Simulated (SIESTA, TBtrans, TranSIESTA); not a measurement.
# Green-function transport: Cu(111) with the stacking steps -, first of a series, part 3 of 5

How does the conductance change along a series of junctions, the first being Cu(111) with the stacking steps -? The current runs along the third cell vector; the first and last atoms are layers of the leads.

SIESTA 5.4.2, TranSIESTA 5.4.2 and TBtrans 5.4.2; PBE, numerical atomic orbitals (DZP), PseudoDojo norm-conserving files converted to PSML; Green functions with half-infinite leads (the session's first sound run).

So far, transmission at the Fermi level: step 4 (T(E) at 0 V, 14 atoms, case reversed stacking steps 1) 0.760. Also open channels of the lead: step 4 0.802.

In doubt: a PseudoDojo file used here is known to give poor structures and forces, which bears on pressures, cells, forces and phonons.

### Step 5. Self-consistent junction, 0 V, 16 atoms, case reversed stacking steps 2

This step: PBE, numerical atomic orbitals (DZP), PseudoDojo norm-conserving files converted to PSML; open system by non-equilibrium Green functions (TranSIESTA 5.4.2).

System of this step: Cu(111) with the stacking steps - -. The cell holds 16 atoms: 16 Cu. Its edges and angles: a = 2.574 Å, b = 2.574 Å, c = 33.625 Å, α = 90.0°, β = 90.0°, γ = 60.0°. Regions: left electrode layer, 3 atoms (3 Cu); scattering region, 10 atoms (10 Cu); right electrode layer, 3 atoms (3 Cu). The structure's axis is c.

Changed here: reversed stacking steps 2.

Contents of DEV.fdf:

```
SystemLabel DEV
NumberOfAtoms 16
NumberOfSpecies 1
%block ChemicalSpeciesLabel
  1 29 Cu
%endblock ChemicalSpeciesLabel
LatticeConstant 1.0 Ang
%block LatticeVectors
  2.573869 0.000000 0.000000
  1.286934 2.229036 0.000000
  0.000000 0.000000 33.624880
%endblock LatticeVectors
AtomicCoordinatesFormat Ang
%block AtomicCoordinatesAndAtomicSpecies
  0.000000 0.000000 1.050777 1
  1.286934 0.743012 3.152332 1
  2.573869 1.486024 5.253887 1
  0.000000 0.000000 7.355442 1
  1.286934 0.743012 9.456997 1
  2.573869 1.486024 11.558552 1
  1.286934 0.743012 13.660107 1
  0.000000 0.000000 15.761662 1
  1.286934 0.743012 17.863217 1
  2.573869 1.486024 19.964772 1
  0.000000 0.000000 22.066327 1
  1.286934 0.743012 24.167882 1
  2.573869 1.486024 26.269437 1
  0.000000 0.000000 28.370992 1
  1.286934 0.743012 30.472547 1
  2.573869 1.486024 32.574102 1
%endblock AtomicCoordinatesAndAtomicSpecies
XC.Functional GGA
XC.Authors PBE
PAO.BasisSize DZP
PAO.EnergyShift 0.01 Ry
PAO.SplitNorm 0.15
Mesh.Cutoff 300 Ry
ElectronicTemperature 300 K
Spin non-polarized
MaxSCFIterations 200
SCF.MustConverge true
SCF.DM.Tolerance 0.002
SCF.H.Tolerance 0.03 eV
TS.SCF.DM.Tolerance 0.0001
TS.SCF.H.Tolerance 2.205e-04 Ry
SCF.Mixer.Method Pulay
SCF.Mixer.Weight 0.05
SCF.Mixer.History 10
WriteMullikenPop 1
%block kgrid.MonkhorstPack
  10 0 0 0.0
  0 10 0 0.0
  0 0 2 0.0
%endblock kgrid.MonkhorstPack
%block TS.Elecs
  Left
  Right
%endblock TS.Elecs
%block TS.Elec.Left
  HS ELEC.TSHS
  DM-init bulk
  chemical-potential Left
  semi-inf-direction -A3
  electrode-position 1
  bulk true
  Eta 0.0001 eV
  Out-of-core true
  tbt.Out-of-core false
%endblock TS.Elec.Left
%block TS.Elec.Right
  HS ELEC.TSHS
  DM-init bulk
  chemical-potential Right
  semi-inf-direction +A3
  electrode-position end -1
  bulk true
  Eta 0.0001 eV
  Out-of-core true
  tbt.Out-of-core false
%endblock TS.Elec.Right
%block TS.ChemPots
  Left
  Right
%endblock TS.ChemPots
%block TS.ChemPot.Left
  mu V/2
  contour.eq
    begin
      C-Left
      T-Left
    end
%endblock TS.ChemPot.Left
%block TS.Contour.C-Left
  part circle
  from -130.0 eV + V/2 to -10 kT + V/2
  points 40
  method g-legendre
%endblock TS.Contour.C-Left
%block TS.Contour.T-Left
  part tail
  from prev to inf
  points 10
  method g-fermi
%endblock TS.Contour.T-Left
%block TS.ChemPot.Right
  mu -V/2
  contour.eq
    begin
      C-Right
      T-Right
    end
%endblock TS.ChemPot.Right
%block TS.Contour.C-Right
  part circle
  from -130.0 eV - V/2 to -10 kT - V/2
  points 40
  method g-legendre
%endblock TS.Contour.C-Right
%block TS.Contour.T-Right
  part tail
  from prev to inf
  points 10
  method g-fermi
%endblock TS.Contour.T-Right
TS.Elecs.Neglect.Principal true
TS.Contours.Eq.Pole 2.5 eV
%block TS.Contours.nEq
  neq
%endblock TS.Contours.nEq
%block TS.Contour.nEq.neq
  part line
  from -|V|/2 - 5 kT to |V|/2 + 5 kT
  delta 0.02 eV
  method mid-rule
%endblock TS.Contour.nEq.neq
Diag.ParallelOverK true
SaveElectrostaticPotential true
DM.UseSaveDM true
SolutionMethod transiesta
TS.Voltage 0 eV
TS.SCF.dQ.Converge false
TS.Contours.nEq.Eta 0.005 eV
```

On the command line:

```sh
> OMP_NUM_THREADS=1 mpirun -n 4 siesta DEV.fdf > s1.scf0.out
```

The program printed:

```text
[...]
initatomlists: Number of atoms, orbitals, and projectors:     16   304   288
siesta: k-grid: Number of k-points = 116
ts: Voltage                                         =    0.0000 Volts
Attempting to read DM, EDM from TSDE file... Failed...
Attempting to read DM from file... Failed...
InitMesh: MESH = 24 x 24 x 360 = 207360
[...]
iscf     Eharris(eV)        E_KS(eV)     FreeEng(eV)     dDmax    Ef(eV) dHmax(eV)
[...]
ts-scf:   12   -91272.898484   -91272.840978   -91272.840978  0.001697 -2.619948  0.185146
[...]
ts-scf:   14   -91272.791773   -91272.783888   -91272.783888  0.000222 -2.619948  0.006697
ts-q:   189.762    56.763     0.236    56.763     0.236 -0.211E-02
ts-scf:   15   -91272.778649   -91272.781301   -91272.781301  0.000025 -2.619948  0.002825
[...]
SCF Convergence by DM+H criterion
max |DM_out - DM_in|         :     0.0000245003
max |H_out - H_in|      (eV) :     0.0028251276
     Q(TS) - Q(dev)          :    -0.0021095095
SCF cycle converged after 15 iterations
Total charge                  [Q]  :    303.99789
Excess charge                [dQ]  : -2.10951E-03
siesta:         Total =  -82533.244662
siesta:         Fermi =      -2.619948
Job completed
```

Wall time 3.1 min (4 MPI ranks of Arm Neoverse V1, shared host); peak memory 0.83 GiB.

The open region is not held to a fixed charge; it ends 0.0021 electron under neutrality, which is small.

### Step 6. T(E) at 0 V, 16 atoms, case reversed stacking steps 2

This step: PBE, numerical atomic orbitals (DZP), PseudoDojo norm-conserving files converted to PSML; open system by non-equilibrium Green functions (TBtrans 5.4.2).

Contents of TBT.fdf:

```
TS.Voltage 0 eV
%block TBT.k
  20 0 0 0.0
  0 20 0 0.0
  0 0 1 0.0
%endblock TBT.k
%block TBT.Contour.line
  from -1.02 eV to 1.02 eV
  delta 0.04 eV
  method mid-rule
%endblock TBT.Contour.line
TBT.T.Bulk true
TBT.DOS.Gf true
TBT.T.Eig 0
TBT.Elecs.Eta 0.0001 eV
%include DEV.fdf
```

On the command line:

```sh
> OMP_NUM_THREADS=1 mpirun -n 4 tbtrans TBT.fdf > s1.tbt0.out
```

The program printed:

```text
[set-up: chosen lines alone; mixer, timer, moment and ruler lines and repeats of a warning are left out throughout]
                           *  WELCOME TO TBtrans  *
reinit: Reading from file TBT.fdf
reinit: System Label: DEV
tbt: Number of transport k-points = 202
tbt: Electronic temperature (reference)             =  300.0000 K
tbt: No applied bias
tbt:           >> Electrodes <<
tbt: >> Left
tbt:   Chemical shift                               =    0.000000 eV
tbt:   Electronic temperature                       =  300.000000 K
[...]
tbt:   Electronic temperature                       =  300.000000 K
tbt:   Electrode self-energy imaginary Eta          =  0.1000E-03 eV
ts:              >> TBtrans contour <<
 Left principal cell is perfect!
 Right principal cell is perfect!
Region (10): [A]-device
  [ 4 -- 13 ]
  [ 1 -- 3 ]
  [ 4 -- 6 ]
  [ 14 -- 16 ]
  [ 11 -- 13 ]
Region (5): [TRI] device region
tbt: [memory] sum of electrode and sparse: 5.116 MB
tbt: Estimated file size of DEV.TBT.nc: 12.076 MB
[...]
Currents (ensure entire Fermi function window):
Left -> Right, V [V] / I [A]:  0.00000     V /  0.00000     A
Left -> Right, V [V] / P [W]:  0.00000     V /  0.00000     W
```

It took 66 s on 4 MPI ranks; peak memory 0.18 GiB.

One spin. Table of transmission by energy, zero at the Fermi level:

energy (eV), transmission and a bar from the least value:
```
   -1.000      0.558 
   -0.920      0.579 ##
   -0.880      0.610 ######
   -0.800      0.667 ###########
   -0.720      0.672 ############
   -0.640      0.676 ############
   -0.600      0.678 #############
   -0.520      0.666 ###########
   -0.440      0.673 ############
   -0.360      0.682 #############
   -0.320      0.692 ##############
   -0.240      0.764 ######################
   -0.160      0.787 ########################
   -0.120      0.792 #########################
   -0.080      0.795 #########################
   -0.040      0.782 #######################
    0.000      0.783 ########################
    0.040      0.783 ########################
    0.120      0.782 #######################
    0.160      0.767 ######################
    0.240      0.766 ######################
    0.320      0.767 ######################
    0.360      0.768 ######################
    0.440      0.772 ######################
    0.520      0.783 ########################
    0.600      0.845 ##############################
    0.640      0.826 ############################
    0.720      0.832 #############################
    0.800      0.833 #############################
    0.880      0.835 #############################
    0.920      0.834 #############################
    1.000      0.822 ############################
```

The conductance is 0.784 G0, 2.9 % over that of the case reversed stacking steps 1. Per area that is a resistance of 9.4e-4 Ω µm².

### Step 7. Self-consistent junction, 0 V, 15 atoms, case reversed stacking steps 3

This step: PBE, numerical atomic orbitals (DZP), PseudoDojo norm-conserving files converted to PSML; open system by non-equilibrium Green functions (TranSIESTA 5.4.2).

System of this step: Cu(111) with the stacking steps - - -. The cell holds 15 atoms: 15 Cu. Its edges and angles: a = 2.574 Å, b = 2.574 Å, c = 31.523 Å, α = 90.0°, β = 90.0°, γ = 60.0°. Regions: left electrode layer, 3 atoms (3 Cu); scattering region, 9 atoms (9 Cu); right electrode layer, 3 atoms (3 Cu). The structure's axis is c.

Changed here: reversed stacking steps 3.

Edit DEV.fdf of step 5 so:

```diff
@@ -1,3 +1,3 @@
 SystemLabel DEV
-NumberOfAtoms 16
+NumberOfAtoms 15
 NumberOfSpecies 1
@@ -10,3 +10,3 @@
   1.286934 2.229036 0.000000
-  0.000000 0.000000 33.624880
+  0.000000 0.000000 31.523325
 %endblock LatticeVectors
@@ -22,10 +22,9 @@
   0.000000 0.000000 15.761662 1
-  1.286934 0.743012 17.863217 1
-  2.573869 1.486024 19.964772 1
-  0.000000 0.000000 22.066327 1
-  1.286934 0.743012 24.167882 1
-  2.573869 1.486024 26.269437 1
-  0.000000 0.000000 28.370992 1
-  1.286934 0.743012 30.472547 1
-  2.573869 1.486024 32.574102 1
+  2.573869 1.486024 17.863217 1
+  0.000000 0.000000 19.964772 1
+  1.286934 0.743012 22.066327 1
+  2.573869 1.486024 24.167882 1
+  0.000000 0.000000 26.269437 1
+  1.286934 0.743012 28.370992 1
+  2.573869 1.486024 30.472547 1
 %endblock AtomicCoordinatesAndAtomicSpecies
```

On the command line:

```sh
> OMP_NUM_THREADS=1 mpirun -n 4 siesta DEV.fdf > s2.scf0.out
```

The program printed:

```text
[...]
initatomlists: Number of atoms, orbitals, and projectors:     15   285   270
siesta: k-grid: Number of k-points = 116
ts: Voltage                                         =    0.0000 Volts
Attempting to read DM, EDM from TSDE file... Failed...
Attempting to read DM from file... Failed...
InitMesh: MESH = 24 x 24 x 360 = 207360
[...]
iscf     Eharris(eV)        E_KS(eV)     FreeEng(eV)     dDmax    Ef(eV) dHmax(eV)
[...]
ts-scf:   13   -86114.514702   -86114.488969   -86114.488969  0.000303 -2.596599  0.021123
[...]
ts-scf:   15   -86114.489687   -86114.475414   -86114.475414  0.000206 -2.596599  0.004004
ts-q:   170.763    56.763     0.236    56.763     0.237 -0.171E-03
ts-scf:   16   -86114.474892   -86114.475124   -86114.475124  0.000015 -2.596599  0.001951
[...]
SCF Convergence by DM+H criterion
max |DM_out - DM_in|         :     0.0000152611
max |H_out - H_in|      (eV) :     0.0019512669
     Q(TS) - Q(dev)          :    -0.0001713372
SCF cycle converged after 16 iterations
Total charge                  [Q]  :    284.99983
Excess charge                [dQ]  : -1.71337E-04
siesta:         Total =  -77374.938485
siesta:         Fermi =      -2.596599
Job completed
```

The job ended after 2.9 min (4 MPI ranks; peak memory 0.82 GiB).

The open region is not held to a fixed charge; it ends 1.7e-4 electron under neutrality, which is small.

### Step 8. T(E) at 0 V, 15 atoms, case reversed stacking steps 3

This step: PBE, numerical atomic orbitals (DZP), PseudoDojo norm-conserving files converted to PSML; open system by non-equilibrium Green functions (TBtrans 5.4.2).

TBT.fdf is that of step 6.

On the command line:

```sh
> OMP_NUM_THREADS=1 mpirun -n 4 tbtrans TBT.fdf > s2.tbt0.out
```

The program printed:

```text
[set-up: chosen lines alone; mixer, timer, moment and ruler lines and repeats of a warning are left out throughout]
                           *  WELCOME TO TBtrans  *
reinit: Reading from file TBT.fdf
reinit: System Label: DEV
tbt: Number of transport k-points = 202
tbt: Electronic temperature (reference)             =  300.0000 K
tbt: No applied bias
tbt:           >> Electrodes <<
tbt: >> Left
tbt:   Chemical shift                               =    0.000000 eV
tbt:   Electronic temperature                       =  300.000000 K
[...]
tbt:   Electronic temperature                       =  300.000000 K
tbt:   Electrode self-energy imaginary Eta          =  0.1000E-03 eV
ts:              >> TBtrans contour <<
 Left principal cell is perfect!
 Right principal cell is perfect!
Region (9): [A]-device
  [ 4 -- 12 ]
  [ 1 -- 3 ]
  [ 4 -- 6 ]
  [ 13 -- 15 ]
  [ 10 -- 12 ]
Region (4): [TRI] device region
tbt: [memory] sum of electrode and sparse: 4.856 MB
tbt: Estimated file size of DEV.TBT.nc: 11.329 MB
[...]
Currents (ensure entire Fermi function window):
Left -> Right, V [V] / I [A]:  0.00000     V /  0.00000     A
Left -> Right, V [V] / P [W]:  0.00000     V /  0.00000     W
```

Run time: 63 s. Hardware: 4 MPI ranks; peak memory 0.19 GiB.

One spin. The transmission by energy, zero at the Fermi level:

```csv
energy (eV),transmission
-1.000,0.566
-0.920,0.607
-0.880,0.629
-0.800,0.650
-0.720,0.650
-0.640,0.652
-0.600,0.653
-0.520,0.644
-0.440,0.659
-0.360,0.683
-0.320,0.702
-0.240,0.783
-0.200,0.792
-0.160,0.789
-0.120,0.784
-0.040,0.764
0.000,0.763
0.040,0.763
0.120,0.765
0.160,0.753
0.240,0.760
0.320,0.765
0.360,0.767
0.440,0.772
0.520,0.788
0.600,0.850
0.640,0.836
0.720,0.839
0.800,0.840
0.880,0.840
0.920,0.839
1.000,0.825
```

The conductance is 0.765 G0, 0.54 % over that of the case reversed stacking steps 1. Per area that is a resistance of 9.7e-4 Ω µm², or 0.0445 fΩ m² once the contact resistance of the lead's 0.8022 channels (thermal mean) is taken off.

### Step 9. The junction at zero bias, 17 atoms, case reversed stacking steps 4

This step: PBE, numerical atomic orbitals (DZP), PseudoDojo norm-conserving files converted to PSML; open system by non-equilibrium Green functions (TranSIESTA 5.4.2).

System of this step: Cu(111) with the stacking steps - - - -. The cell holds 17 atoms: 17 Cu. Cell: a = 2.574 Å, b = 2.574 Å, c = 35.726 Å, α = 90.0°, β = 90.0°, γ = 60.0°. Regions: left electrode layer, 3 atoms (3 Cu); scattering region, 11 atoms (11 Cu); right electrode layer, 3 atoms (3 Cu). The structure's axis is c.

Changed here: reversed stacking steps 4.

Edit DEV.fdf of step 7 so:

```diff
@@ -1,3 +1,3 @@
 SystemLabel DEV
-NumberOfAtoms 15
+NumberOfAtoms 17
 NumberOfSpecies 1
@@ -10,3 +10,3 @@
   1.286934 2.229036 0.000000
-  0.000000 0.000000 31.523325
+  0.000000 0.000000 35.726435
 %endblock LatticeVectors
@@ -23,8 +23,10 @@
   2.573869 1.486024 17.863217 1
-  0.000000 0.000000 19.964772 1
-  1.286934 0.743012 22.066327 1
-  2.573869 1.486024 24.167882 1
-  0.000000 0.000000 26.269437 1
-  1.286934 0.743012 28.370992 1
-  2.573869 1.486024 30.472547 1
+  1.286934 0.743012 19.964772 1
+  2.573869 1.486024 22.066327 1
+  0.000000 0.000000 24.167882 1
+  1.286934 0.743012 26.269437 1
+  2.573869 1.486024 28.370992 1
+  0.000000 0.000000 30.472547 1
+  1.286934 0.743012 32.574102 1
+  2.573869 1.486024 34.675657 1
 %endblock AtomicCoordinatesAndAtomicSpecies
```

On the command line:

```sh
> OMP_NUM_THREADS=1 mpirun -n 4 siesta DEV.fdf > s3.scf0.out
```

The program printed:

```text
[...]
initatomlists: Number of atoms, orbitals, and projectors:     17   323   306
siesta: k-grid: Number of k-points = 116
ts: Voltage                                         =    0.0000 Volts
Attempting to read DM, EDM from TSDE file... Failed...
Attempting to read DM from file... Failed...
InitMesh: MESH = 24 x 24 x 384 = 221184
[...]
iscf     Eharris(eV)        E_KS(eV)     FreeEng(eV)     dDmax    Ef(eV) dHmax(eV)
[...]
ts-scf:   13   -96431.138694   -96431.136254   -96431.136254  0.000184 -2.599197  0.011943
[...]
ts-scf:   15   -96431.137482   -96431.136200   -96431.136200  0.000033 -2.599197  0.004841
ts-q:   208.763    56.763     0.237    56.763     0.237 -0.380E-03
ts-scf:   16   -96431.134293   -96431.135300   -96431.135300  0.000042 -2.599197  0.001688
[...]
SCF Convergence by DM+H criterion
max |DM_out - DM_in|         :     0.0000420848
max |H_out - H_in|      (eV) :     0.0016875525
     Q(TS) - Q(dev)          :    -0.0003795937
SCF cycle converged after 16 iterations
Total charge                  [Q]  :    322.99962
Excess charge                [dQ]  : -3.79594E-04
siesta:         Total =  -87691.598661
siesta:         Fermi =      -2.599197
Job completed
```

It took 3.2 min on 4 MPI ranks; peak memory 0.84 GiB.

The open region is not held to a fixed charge; it ends 3.8e-4 electron under neutrality, which is small.

### Step 10. Transmission at zero bias, 17 atoms, case reversed stacking steps 4

This step: PBE, numerical atomic orbitals (DZP), PseudoDojo norm-conserving files converted to PSML; open system by non-equilibrium Green functions (TBtrans 5.4.2).

TBT.fdf is that of step 8.

On the command line:

```sh
> OMP_NUM_THREADS=1 mpirun -n 4 tbtrans TBT.fdf > s3.tbt0.out
```

The program printed:

```text
[set-up: chosen lines alone; mixer, timer, moment and ruler lines and repeats of a warning are left out throughout]
                           *  WELCOME TO TBtrans  *
reinit: Reading from file TBT.fdf
reinit: System Label: DEV
tbt: Number of transport k-points = 202
tbt: Electronic temperature (reference)             =  300.0000 K
tbt: No applied bias
tbt:           >> Electrodes <<
tbt: >> Left
tbt:   Chemical shift                               =    0.000000 eV
tbt:   Electronic temperature                       =  300.000000 K
[...]
tbt:   Electronic temperature                       =  300.000000 K
tbt:   Electrode self-energy imaginary Eta          =  0.1000E-03 eV
ts:              >> TBtrans contour <<
 Left principal cell is perfect!
 Right principal cell is perfect!
Region (11): [A]-device
  [ 4 -- 14 ]
  [ 1 -- 3 ]
  [ 4 -- 6 ]
  [ 15 -- 17 ]
  [ 12 -- 14 ]
Region (5): [TRI] device region
tbt: [memory] sum of electrode and sparse: 5.374 MB
tbt: Estimated file size of DEV.TBT.nc: 12.823 MB
[...]
Currents (ensure entire Fermi function window):
Left -> Right, V [V] / I [A]:  0.00000     V /  0.00000     A
Left -> Right, V [V] / P [W]:  0.00000     V /  0.00000     W
```

It took 65 s on 4 MPI ranks; peak memory 0.2 GiB.

One spin. The transmission by energy, zero at the Fermi level:

energy (eV), transmission and a bar from the least value:
```
   -1.000      0.588 
   -0.960      0.601 ##
   -0.880      0.618 ###
   -0.840      0.640 ######
   -0.800      0.641 ######
   -0.720      0.648 #######
   -0.680      0.652 #######
   -0.640      0.656 ########
   -0.560      0.668 #########
   -0.520      0.664 #########
   -0.440      0.682 ###########
   -0.400      0.693 ############
   -0.360      0.705 #############
   -0.280      0.739 #################
   -0.240      0.778 #####################
   -0.200      0.773 #####################
   -0.120      0.768 ####################
   -0.080      0.766 ####################
   -0.040      0.752 ##################
    0.000      0.754 ###################
    0.040      0.757 ###################
    0.080      0.762 ####################
    0.120      0.769 ####################
    0.200      0.768 ####################
    0.240      0.771 #####################
    0.280      0.773 #####################
    0.360      0.777 #####################
    0.400      0.778 #####################
    0.440      0.781 ######################
    0.520      0.800 ########################
    0.560      0.803 ########################
    0.600      0.856 ##############################
    0.640      0.829 ###########################
    0.680      0.828 ###########################
    0.720      0.828 ###########################
    0.800      0.832 ###########################
    0.840      0.834 ############################
    0.880      0.836 ############################
    0.960      0.825 ###########################
    1.000      0.826 ###########################
```

The conductance is 0.756 G0, 0.65 % under that of the case reversed stacking steps 1. Per area that is a resistance of 9.8e-4 Ω µm², or 0.0561 fΩ m² once the contact resistance of the lead's 0.8022 channels (thermal mean) is taken off.

[end of part 3 of 5]

[Logs are printed without paths, hosts, clocks, repeated set-up lines and the standing remarks that a program may print on its own settings, such as how far it seeks lower states.]

[Hosts, paths, dates, database ids (printed as entryN), source tags and the programs' standing remarks are cut or masked in the printed files.]

[The hand estimate by Mott's formula is printed only where it lies within 25 % of the full integral.]
